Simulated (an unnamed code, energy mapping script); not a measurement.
# Spin model of MnSb in the zinc-blende structure from collinear orders, part 2 of 3

Wanted: the magnetic order of MnSb in the zinc-blende structure, its couplings and an estimate of its ordering temperature, by PBE+U (1 eV).

PBE with U = 1 eV on Mn d, ortho-atomic projectors; plane waves, U on orthogonalised atomic orbitals unless named otherwise, collinear spin, no spin–orbit coupling.

So far. Step 4 (Parallel start in cell A (4 atoms)): The run ends ferromagnetic.

## 5. Compensated +− start in cell A (4 atoms)

This order reverses 6 of the 12 neighbours at 4.44 Å and 6 of the 6 neighbours at 6.28 Å, counted for an average magnetic atom.

Input file input.yaml:

```yaml
crystal:
  lattice:
    - [0.0, -3.139640117, -3.139640117]
    - [-3.139640117, 0.0, -3.139640117]
    - [3.139640117, 3.139640117, -6.279280234]
  atoms:
    - { symbol: Mn, position: [0.5, 0.5, 0.5], spin: 3.5 }
    - { symbol: Mn, position: [0.0, 0.0, 0.0], spin: -3.5 }
    - { symbol: Sb, position: [0.125, 0.125, 0.625] }
    - { symbol: Sb, position: [0.625, 0.625, 0.125] }
magnetization:
  spin_polarized: true
kpoints:
  mp_grid: { grid: [11, 11, 11] }
hamiltonian:
  xc: pbe
  hubbard:
    sites:
      - { species: Mn, l: d, u_eff: 1.0 }
      - { site: 0, l: d, u_eff: 1.0, starting_ns: [{ spin: up, occupation_matrix: mn1_major }, { spin: down, occupation_matrix: mn1_minor }] }
      - { site: 1, l: d, u_eff: 1.0, starting_ns: [{ spin: up, occupation_matrix: mn1_minor }, { spin: down, occupation_matrix: mn1_major }] }
    projectors: ortho-atomic
    occupation_matrices:
      mn1_major:
        matrix:
          - [0.988, 0.0, 0.0, 0.0, 0.0]
          - [0.0, 0.962, 0.0, 0.0, 0.0]
          - [0.0, 0.0, 0.962, 0.0, 0.0]
          - [0.0, 0.0, 0.0, 0.988, 0.0]
          - [0.0, 0.0, 0.0, 0.0, 0.962]
      mn1_minor:
        matrix:
          - [0.048, 0.0, 0.0, 0.0, 0.0]
          - [0.0, 0.166, 0.0, 0.0, 0.0]
          - [0.0, 0.0, 0.166, 0.0, 0.0]
          - [0.0, 0.0, 0.0, 0.048, 0.0]
          - [0.0, 0.0, 0.0, 0.0, 0.166]
scf:
  occupations: { method: fermi_dirac, width: 0.1 }
output:
  eigenvalues: true
  write_density: true
  write_potential: true
  elf: true
  volumetric_format: npy
```

Command:

```console
$ dft run input.yaml --threads 4 --pin off --max-ram 8192MiB --backend cpu --events-out ev --progress --plain --runs-dir out
```

Numbers of over 12 decimals in the logs are rounded to 6 here.

The log of the run:

```text
[...]
Crystal: 4 atoms, lattice volume = 123.794 Å³
Basis set: ecut = 420 eV, 2437 PW (Γ)
Bands: 41, of which v1, the nominal top of the filled ones, is band 30 counted from 1 (29 counted from 0)
Symmetry: 6 space group operations
[...]
k-points: 146 of 1331 (time reversal used)
[...]
Starting moments: Σ|m| = 7 μB on 2 of 4 sites
Starting magnetic order: antiferromagnet; a translation exchanges its spin sublattices: spin-degenerate at every k-point
[...]
SCF iter   1: F=—  HF=-20763.425589 eV  |F-HF|=—  |Δ(HF+E_count)|=         —  Δρ=3.45e-2 (↑3.45e-2 ↓3.45e-2)  dr2=4.21e0  dr2_m=4.67e-1  M=0.000 μB ∫|m|=7.968 μB  β_m=1.00  ethr=3.10e-3  ⟨swp⟩=6.5  Hψ=24037  notcnv=0  defer=41
[...]
SCF iter  15: F=-20763.870899 eV  HF=-20763.870899 eV  |F-HF|=5.97e-10  |Δ(HF+E_count)|=   1.52e-7  Δρ=4.57e-7 (↑4.57e-7 ↓4.57e-7)  dr2=7.21e-10  dr2_m=2.26e-11  M=0.000 μB ∫|m|=9.149 μB  ethr=7.65e-11  ⟨swp⟩=1.0  Hψ=16868  notcnv=0
SCF 1 converged in 15 iterations: F = -20763.870899 eV  dr2 = 7.21e-10
[...]
SCF converged after 15 iterations
[...]
Magnetization: 0.0000 μB (30.0000 up, 30.0000 down)
Absolute magnetization: 9.1591 μB (∫|ρ↑−ρ↓|, with the PAW one-centre terms)
[...]
Per-site moments (μB) at R_I (Å): [(3.986391, 1.121591), (-3.986391, 1.121591), (-0.154541, 1.121591), (0.154541, 1.121591)]
Free energy (F): -20763.870899 eV
[...]
Internal energy: -20763.754668 eV  (E = F + TS)
E sigma→0 (E₀):  -20763.812783 eV
Entropy (-TS):   -0.116231 eV (-29.058 meV/atom)
Fermi energy:    6.656414 eV
[...]
--- Specified on-site occupations, and those of the state reported ---
  electrons in the specified blocks: 10.9120 specified, 10.9795 found
[...]
--- Band table (eV; the first three rows and the last of 292) ---
  k-point 0 ↑: bands = [... 26 lower, 5.8927, 5.8927, 6.7881, 7.8610, 7.8610, 8.6373, 8.6373, 9.8782, ... 7 higher]
  k-point 1 ↑: bands = [... 26 lower, 5.8902, 5.8902, 6.7528, 7.8631, 7.8631, 8.6453, 8.6453, 9.6512, ... 7 higher]
  k-point 2 ↑: bands = [... 26 lower, 5.8836, 5.8836, 6.6481, 7.8686, 7.8686, 8.6678, 8.6678, 9.3242, ... 7 higher]
  k-point 145 ↓: bands = [... 26 lower, 4.0879, 4.8412, 5.5884, 6.1673, 6.2972, 7.8046, 8.1850, 8.5109, ... 7 higher]
Occupation matrices written to <dir>
```

The job ended after 42 s (4 threads of Arm Neoverse V1, shared host; peak memory 1.2 GiB; 2.7 min of CPU time).

Spin moment in the sphere by atom:

```tsv
atom	spin moment in the sphere (μB)
Mn1	3.99
Mn2	-3.99
Sb3	-0.15
Sb4	0.15
```

The run ends antiferromagnetic, 181.51 meV a magnetic atom above the parallel order of its cell (energies taken at zero occupation width, not the printed F).

Spin density in the ac plane at fractional y = 0.000, with atoms of Mn within 0.2 Å of it.

Values in e/Å³, 24 rows by 14 columns, each cell a mean:
```
-5.1 -3.1 -0.9 -0.2  0.0  0.0  0.0  0.0  0.0  0.0  0.0 -0.2 -0.8 -2.8
-1.5 -1.2 -0.5 -0.2 -0.1  0.0  0.0  0.0  0.0  0.0  0.0 -0.1 -0.3 -0.8
-0.2 -0.2 -0.2 -0.1  0.0  0.0  0.0  0.0  0.0  0.0  0.0  0.0 -0.1 -0.2
 0.0  0.0  0.0  0.0  0.0  0.0  0.0  0.0  0.0  0.0  0.0  0.0  0.0  0.0
 0.0  0.0  0.0  0.0  0.0  0.0  0.0  0.0  0.0  0.0  0.0  0.0  0.0  0.0
 0.0  0.0  0.0  0.0  0.0  0.0  0.0  0.0  0.0  0.0  0.0  0.0  0.0  0.0
 0.0  0.0  0.0  0.0  0.0  0.0  0.0  0.0  0.0  0.0  0.0  0.0  0.0  0.0
 0.0  0.0  0.0  0.0  0.0  0.0  0.0  0.0  0.0  0.0  0.0  0.0  0.0  0.0
 0.0  0.0  0.0  0.0  0.0  0.0  0.0  0.0  0.0  0.0  0.0  0.0  0.0  0.0
 0.0  0.0  0.0  0.0  0.0  0.0  0.0  0.0  0.0  0.0  0.0  0.0  0.0  0.0
 0.0  0.0  0.0  0.0  0.0  0.0  0.0  0.0  0.0  0.0  0.0  0.0  0.0  0.0
 0.0  0.0  0.0  0.0  0.0  0.0  0.0  0.0  0.0  0.0  0.0  0.0  0.0  0.0
 0.0  0.0  0.0  0.0  0.0  0.0  0.0  0.0  0.0  0.0  0.0  0.0  0.0  0.0
 0.0  0.0  0.0  0.0  0.0  0.0  0.0  0.0  0.0  0.0  0.0  0.0  0.0  0.0
 0.0  0.0  0.0  0.0  0.0  0.0  0.0  0.0  0.0  0.0  0.0  0.0  0.0  0.0
 0.0  0.0  0.0  0.0  0.0  0.0  0.0  0.0  0.0  0.0  0.0  0.0  0.0  0.0
 0.0  0.0  0.0  0.0  0.0  0.0  0.0  0.0  0.0  0.0  0.0  0.0  0.0  0.0
 0.0  0.0  0.0  0.0  0.0  0.0  0.0  0.0  0.0  0.0  0.0  0.0  0.0  0.0
 0.0  0.0  0.0  0.0  0.0  0.0  0.0  0.0  0.0  0.0  0.0  0.0  0.0  0.0
 0.0  0.0  0.0  0.0  0.0  0.0  0.0  0.0  0.0  0.0  0.0  0.0 -0.1 -0.1
-0.1 -0.1  0.0  0.0  0.0  0.0  0.0  0.0  0.0  0.0  0.0 -0.1 -0.2 -0.2
-0.6 -0.3 -0.1  0.0  0.0  0.0  0.0  0.0  0.0  0.0 -0.1 -0.2 -0.5 -0.8
-3.1 -1.3 -0.3 -0.1  0.0  0.0  0.0  0.0  0.0  0.0 -0.1 -0.3 -1.3 -3.1
-6.8 -3.1 -0.7 -0.1  0.0  0.0  0.0  0.0  0.0  0.0 -0.1 -0.3 -1.6 -5.1
```
Columns run along a (4.4 Å), rows up along c (7.7 Å). Atoms in or near the plane, at fractional coordinates: Mn at (0.00, 0.00).

ELF in the ac plane at fractional y = 0.000, with atoms of Mn within 0.2 Å of it. It is the smooth field of the valence electrons, not physical close to the nuclei.

Values, 24 rows by 14 columns, each cell a mean:
```
0.83 0.73 0.46 0.18 0.21 0.37 0.45 0.46 0.45 0.38 0.23 0.17 0.42 0.70
0.57 0.53 0.33 0.15 0.16 0.24 0.29 0.31 0.31 0.27 0.21 0.14 0.21 0.41
0.25 0.26 0.19 0.16 0.16 0.16 0.15 0.15 0.15 0.15 0.16 0.16 0.16 0.18
0.38 0.38 0.38 0.37 0.31 0.21 0.11 0.07 0.06 0.07 0.12 0.22 0.32 0.37
0.62 0.61 0.61 0.60 0.52 0.36 0.17 0.07 0.04 0.05 0.11 0.28 0.46 0.58
0.49 0.45 0.45 0.49 0.54 0.51 0.32 0.14 0.05 0.06 0.13 0.33 0.51 0.56
0.38 0.31 0.28 0.33 0.41 0.49 0.46 0.27 0.10 0.07 0.15 0.36 0.50 0.46
0.34 0.20 0.11 0.18 0.32 0.41 0.50 0.39 0.18 0.10 0.16 0.37 0.50 0.43
0.34 0.19 0.06 0.08 0.23 0.37 0.49 0.49 0.28 0.13 0.15 0.34 0.51 0.46
0.39 0.29 0.16 0.14 0.25 0.37 0.49 0.53 0.35 0.16 0.13 0.28 0.48 0.52
0.50 0.40 0.33 0.30 0.34 0.40 0.52 0.55 0.38 0.18 0.12 0.20 0.40 0.55
0.56 0.54 0.48 0.44 0.45 0.51 0.57 0.52 0.35 0.18 0.10 0.13 0.26 0.44
0.44 0.53 0.57 0.57 0.57 0.58 0.54 0.44 0.28 0.15 0.08 0.08 0.15 0.27
0.21 0.32 0.41 0.46 0.47 0.45 0.38 0.29 0.17 0.09 0.06 0.05 0.07 0.11
0.08 0.13 0.18 0.22 0.24 0.23 0.19 0.14 0.08 0.05 0.04 0.04 0.04 0.05
0.04 0.05 0.08 0.10 0.11 0.11 0.09 0.07 0.05 0.04 0.03 0.04 0.04 0.03
0.05 0.05 0.07 0.09 0.10 0.11 0.10 0.08 0.06 0.05 0.05 0.06 0.06 0.05
0.09 0.09 0.11 0.15 0.19 0.20 0.19 0.16 0.12 0.09 0.09 0.10 0.11 0.10
0.15 0.16 0.20 0.26 0.31 0.34 0.33 0.29 0.23 0.18 0.15 0.15 0.15 0.15
0.15 0.19 0.27 0.37 0.43 0.46 0.46 0.44 0.39 0.30 0.21 0.16 0.15 0.15
0.16 0.16 0.26 0.42 0.51 0.52 0.52 0.52 0.49 0.38 0.23 0.14 0.16 0.19
0.40 0.24 0.18 0.37 0.53 0.57 0.56 0.56 0.56 0.43 0.23 0.18 0.34 0.46
0.72 0.51 0.24 0.25 0.46 0.57 0.57 0.58 0.57 0.45 0.23 0.25 0.53 0.73
0.88 0.72 0.40 0.19 0.34 0.51 0.56 0.56 0.55 0.43 0.23 0.25 0.58 0.83
```
Columns run along a (4.4 Å), rows up along c (7.7 Å). Atoms in or near the plane, at fractional coordinates: Mn at (0.00, 0.00).

## 6. Parallel start in cell B (4 atoms)

The parallel order again, as the reference for this cell.

This run holds the same structure in another cell (c 7.691 → 6.279 Å, α 73.2 → 90.0°, β 73.2 → 90.0°, γ 60.0 → 90.0°).

Input file input.yaml:

```yaml
crystal:
  lattice:
    - [0.0, -3.139640117, -3.139640117]
    - [0.0, 3.139640117, -3.139640117]
    - [6.279280234, 0.0, 0.0]
  atoms:
    - { symbol: Mn, position: [0.5, 0.5, 0.5], spin: 3.5 }
    - { symbol: Mn, position: [0.0, 0.0, 0.0], spin: 3.5 }
    - { symbol: Sb, position: [0.0, 0.5, 0.75] }
    - { symbol: Sb, position: [0.5, 0.0, 0.25] }
magnetization:
  spin_polarized: true
kpoints:
  mp_grid: { grid: [9, 9, 7] }
hamiltonian:
  xc: pbe
  hubbard:
    sites:
      - { species: Mn, l: d, u_eff: 1.0 }
      - { site: 0, l: d, u_eff: 1.0, starting_ns: [{ spin: up, occupation_matrix: mn1_major }, { spin: down, occupation_matrix: mn1_minor }] }
      - { site: 1, l: d, u_eff: 1.0, starting_ns: [{ spin: up, occupation_matrix: mn1_major }, { spin: down, occupation_matrix: mn1_minor }] }
    projectors: ortho-atomic
    occupation_matrices:
      mn1_major:
        matrix:
          - [0.988, 0.0, 0.0, 0.0, 0.0]
          - [0.0, 0.962, 0.0, 0.0, 0.0]
          - [0.0, 0.0, 0.962, 0.0, 0.0]
          - [0.0, 0.0, 0.0, 0.988, 0.0]
          - [0.0, 0.0, 0.0, 0.0, 0.962]
      mn1_minor:
        matrix:
          - [0.048, 0.0, 0.0, 0.0, 0.0]
          - [0.0, 0.166, 0.0, 0.0, 0.0]
          - [0.0, 0.0, 0.166, 0.0, 0.0]
          - [0.0, 0.0, 0.0, 0.048, 0.0]
          - [0.0, 0.0, 0.0, 0.0, 0.166]
scf:
  occupations: { method: fermi_dirac, width: 0.1 }
output:
  eigenvalues: true
```

The log of the run:

```text
[...]
Crystal: 4 atoms, lattice volume = 123.794 Å³
Basis set: ecut = 420 eV, 2477 PW (Γ)
Bands: 41, of which v1, the nominal top of the filled ones, is band 30 counted from 1 (29 counted from 0)
Symmetry: 16 space group operations
[...]
k-points: 60 of 567 (time reversal used)
[...]
Starting moments: Σ|m| = 7 μB on 2 of 4 sites
[...]
k-point 0 ↑: bands = [... 26 lower, 3.4989, 3.4990, 3.5689, 3.7988, 4.2192, 6.1229, 6.1229, 9.0402, ... 7 higher]
  k-point 1 ↑: bands = [... 26 lower, 3.4917, 3.5025, 3.5654, 3.6492, 4.5439, 6.2327, 6.2327, 8.4090, ... 7 higher]
  k-point 2 ↑: bands = [... 26 lower, 3.4736, 3.5121, 3.5134, 3.5557, 5.1618, 6.5422, 6.5422, 7.5526, ... 7 higher]
  k-point 59 ↓: bands = [... 26 lower, 7.5633, 7.5740, 7.9883, 8.0038, 8.3550, 8.3851, 8.4900, 8.5125, ... 7 higher]
Occupation matrices written to <dir>
[key lines of the parts left out:]
SCF converged after 15 iterations
Magnetization: 7.9993 μB (33.9996 up, 26.0004 down)
Free energy (F): -20764.202357 eV
Fermi energy:    6.856398 eV
```

Elapsed: 27 s, on 4 threads; peak memory 0.76 GiB.

The run ends ferromagnetic. For each magnetic atom its energy differs from the parallel run of the first cell by -0.42 meV, an error that one common reference would have brought in.

## 7. Compensated +− start in cell B (4 atoms)

This order reverses 8 of the 12 neighbours at 4.44 Å and 0 of the 6 neighbours at 6.28 Å, counted for an average magnetic atom.

input.yaml: that of step 6 with these lines changed.

```diff
@@ -7,3 +7,3 @@
     - { symbol: Mn, position: [0.5, 0.5, 0.5], spin: 3.5 }
-    - { symbol: Mn, position: [0.0, 0.0, 0.0], spin: 3.5 }
+    - { symbol: Mn, position: [0.0, 0.0, 0.0], spin: -3.5 }
     - { symbol: Sb, position: [0.0, 0.5, 0.75] }
@@ -20,3 +20,3 @@
       - { site: 0, l: d, u_eff: 1.0, starting_ns: [{ spin: up, occupation_matrix: mn1_major }, { spin: down, occupation_matrix: mn1_minor }] }
-      - { site: 1, l: d, u_eff: 1.0, starting_ns: [{ spin: up, occupation_matrix: mn1_major }, { spin: down, occupation_matrix: mn1_minor }] }
+      - { site: 1, l: d, u_eff: 1.0, starting_ns: [{ spin: up, occupation_matrix: mn1_minor }, { spin: down, occupation_matrix: mn1_major }] }
     projectors: ortho-atomic
```

The log of the run:

```text
[...]
Crystal: 4 atoms, lattice volume = 123.794 Å³
Basis set: ecut = 420 eV, 2477 PW (Γ)
Bands: 41, of which v1, the nominal top of the filled ones, is band 30 counted from 1 (29 counted from 0)
Symmetry: 8 space group operations
[...]
k-points: 60 of 567 (time reversal used)
[...]
Starting moments: Σ|m| = 7 μB on 2 of 4 sites
[...]
k-point 0 ↑: bands = [... 26 lower, 5.6416, 5.6416, 6.5868, 7.0838, 7.0838, 8.1008, 8.4454, 9.6459, ... 7 higher]
  k-point 1 ↑: bands = [... 26 lower, 5.6510, 5.6510, 6.5264, 7.1252, 7.1252, 8.1389, 8.4453, 9.2901, ... 7 higher]
  k-point 2 ↑: bands = [... 26 lower, 5.6714, 5.6714, 6.3645, 7.2333, 7.2333, 8.2497, 8.4449, 8.9700, ... 7 higher]
  k-point 59 ↓: bands = [... 26 lower, 4.1412, 4.9109, 5.2839, 5.6284, 5.7453, 8.0305, 8.0383, 8.2868, ... 7 higher]
Occupation matrices written to <dir>
[key lines of the parts left out:]
SCF converged after 13 iterations
Magnetization: -0.0000 μB (30.0000 up, 30.0000 down)
Free energy (F): -20763.757729 eV
Fermi energy:    6.614907 eV
```

Wall time 22 s (4 threads); peak memory 0.78 GiB; 86 s of CPU time.

The run ends antiferromagnetic, 238.57 meV a magnetic atom above the parallel order of its cell (energies taken at zero occupation width, not the printed F).

## 8. Parallel start in cell C (6 atoms)

A new cell needs its own zero of energy.

Input file input.yaml:

```yaml
crystal:
  lattice:
    - [0.0, -3.139640117, -3.139640117]
    - [-6.279280234, 0.0, 0.0]
    - [3.139640117, 6.279280234, -3.139640117]
  atoms:
    - { symbol: Mn, position: [0.666666667, 0.666666667, 0.333333333], spin: 3.5 }
    - { symbol: Mn, position: [0.333333333, 0.333333333, 0.666666667], spin: 3.5 }
    - { symbol: Mn, position: [0.0, 0.0, 0.0], spin: 3.5 }
    - { symbol: Sb, position: [0.166666667, 0.416666667, 0.333333333] }
    - { symbol: Sb, position: [0.833333333, 0.083333333, 0.666666667] }
    - { symbol: Sb, position: [0.5, 0.75, 0.0] }
magnetization:
  spin_polarized: true
kpoints:
  mp_grid: { grid: [10, 10, 10] }
hamiltonian:
  xc: pbe
  hubbard:
    sites:
      - { species: Mn, l: d, u_eff: 1.0 }
      - { site: 0, l: d, u_eff: 1.0, starting_ns: [{ spin: up, occupation_matrix: mn1_major }, { spin: down, occupation_matrix: mn1_minor }] }
      - { site: 1, l: d, u_eff: 1.0, starting_ns: [{ spin: up, occupation_matrix: mn1_major }, { spin: down, occupation_matrix: mn1_minor }] }
      - { site: 2, l: d, u_eff: 1.0, starting_ns: [{ spin: up, occupation_matrix: mn1_major }, { spin: down, occupation_matrix: mn1_minor }] }
    projectors: ortho-atomic
    occupation_matrices:
      mn1_major:
        matrix:
          - [0.988, 0.0, 0.0, 0.0, 0.0]
          - [0.0, 0.962, 0.0, 0.0, 0.0]
          - [0.0, 0.0, 0.962, 0.0, 0.0]
          - [0.0, 0.0, 0.0, 0.988, 0.0]
          - [0.0, 0.0, 0.0, 0.0, 0.962]
      mn1_minor:
        matrix:
          - [0.048, 0.0, 0.0, 0.0, 0.0]
          - [0.0, 0.166, 0.0, 0.0, 0.0]
          - [0.0, 0.0, 0.166, 0.0, 0.0]
          - [0.0, 0.0, 0.0, 0.048, 0.0]
          - [0.0, 0.0, 0.0, 0.0, 0.166]
scf:
  occupations: { method: fermi_dirac, width: 0.1 }
output:
  eigenvalues: true
```

The log of the run:

```text
[...]
Crystal: 6 atoms, lattice volume = 185.691 Å³
Basis set: ecut = 420 eV, 3635 PW (Γ)
Bands: 61, of which v1, the nominal top of the filled ones, is band 45 counted from 1 (44 counted from 0)
Symmetry: 12 space group operations
[...]
k-points: 171 of 1000 (time reversal used)
[...]
Starting moments: Σ|m| = 10.5 μB on 3 of 6 sites
[...]
k-point 0 ↑: bands = [... 41 lower, 3.5389, 3.5389, 3.6096, 3.6096, 4.2655, 4.2655, 5.2189, 5.2189, ... 12 higher]
  k-point 1 ↑: bands = [... 41 lower, 3.5214, 3.5539, 3.6080, 3.8017, 4.1188, 4.4648, 5.2095, 5.3798, ... 12 higher]
  k-point 2 ↑: bands = [... 41 lower, 3.5040, 3.5647, 3.6154, 3.9941, 4.0109, 4.7426, 5.3745, 5.6617, ... 12 higher]
  k-point 170 ↓: bands = [... 41 lower, 7.9489, 7.9788, 8.1888, 8.2391, 8.2725, 8.2800, 8.3904, 8.4669, ... 12 higher]
Occupation matrices written to <dir>
[key lines of the parts left out:]
SCF converged after 15 iterations
Magnetization: 11.9990 μB (50.9995 up, 39.0005 down)
Free energy (F): -31146.303413 eV
Fermi energy:    6.851759 eV
```

Run time: 2.4 min. Hardware: 4 threads; peak memory 2.9 GiB.

The run ends ferromagnetic. For each magnetic atom its energy differs from the parallel run of the first cell by -0.14 meV, an error that one common reference would have brought in.

## 9. Uncompensated ++− start in cell C (6 atoms)

This order reverses 6.67 of the 12 neighbours at 4.44 Å and 2.67 of the 6 neighbours at 6.28 Å, counted for an average magnetic atom.

input.yaml: that of step 8 with these lines changed.

```diff
@@ -8,3 +8,3 @@
     - { symbol: Mn, position: [0.333333333, 0.333333333, 0.666666667], spin: 3.5 }
-    - { symbol: Mn, position: [0.0, 0.0, 0.0], spin: 3.5 }
+    - { symbol: Mn, position: [0.0, 0.0, 0.0], spin: -3.5 }
     - { symbol: Sb, position: [0.166666667, 0.416666667, 0.333333333] }
@@ -23,3 +23,3 @@
       - { site: 1, l: d, u_eff: 1.0, starting_ns: [{ spin: up, occupation_matrix: mn1_major }, { spin: down, occupation_matrix: mn1_minor }] }
-      - { site: 2, l: d, u_eff: 1.0, starting_ns: [{ spin: up, occupation_matrix: mn1_major }, { spin: down, occupation_matrix: mn1_minor }] }
+      - { site: 2, l: d, u_eff: 1.0, starting_ns: [{ spin: up, occupation_matrix: mn1_minor }, { spin: down, occupation_matrix: mn1_major }] }
     projectors: ortho-atomic
```

The log of the run:

```text
[...]
Crystal: 6 atoms, lattice volume = 185.691 Å³
Basis set: ecut = 420 eV, 3635 PW (Γ)
Bands: 61, of which v1, the nominal top of the filled ones, is band 45 counted from 1 (44 counted from 0)
Symmetry: 4 space group operations
[...]
k-points: 171 of 1000 (time reversal used)
[...]
Starting moments: Σ|m| = 10.5 μB on 3 of 6 sites
[...]
k-point 0 ↑: bands = [... 41 lower, 4.3218, 4.8498, 5.3296, 6.0611, 6.7173, 7.1949, 7.2982, 7.8083, ... 12 higher]
  k-point 1 ↑: bands = [... 41 lower, 4.3812, 4.9434, 5.3816, 6.0293, 6.7401, 7.1926, 7.2371, 7.8064, ... 12 higher]
  k-point 2 ↑: bands = [... 41 lower, 4.5286, 5.2123, 5.5244, 5.9551, 6.7904, 7.0583, 7.1872, 7.8014, ... 12 higher]
  k-point 170 ↓: bands = [... 41 lower, 5.9687, 6.0895, 6.4286, 7.8766, 7.9135, 8.1483, 8.2552, 8.2902, ... 12 higher]
Occupation matrices written to <dir>
[key lines of the parts left out:]
SCF converged after 17 iterations
Magnetization: 2.9260 μB (46.4630 up, 43.5370 down)
Free energy (F): -31145.742711 eV
Fermi energy:    6.644152 eV
```

Run time: 3.3 min. Hardware: 4 threads; peak memory 3 GiB.

The run ends ferrimagnetic, 199.04 meV a magnetic atom above the parallel order of its cell (energies taken at zero occupation width, not the printed F).

(Continued in part 3 of 3.)

[Logs and program files are shortened in this print: banners, set-up blocks, solver, clock and traceback lines can be left out without a mark of their own.]

[Logs are printed without paths, hosts, clocks, repeated set-up lines and the standing remarks that a program may print on its own settings, such as how far it seeks lower states.]

[Hosts, paths, dates, database ids (printed as entryN), source tags and the programs' standing remarks are cut or masked in the printed files.]

[Where a cell is said to come from a database of computed structures, the database is the Materials Project.]
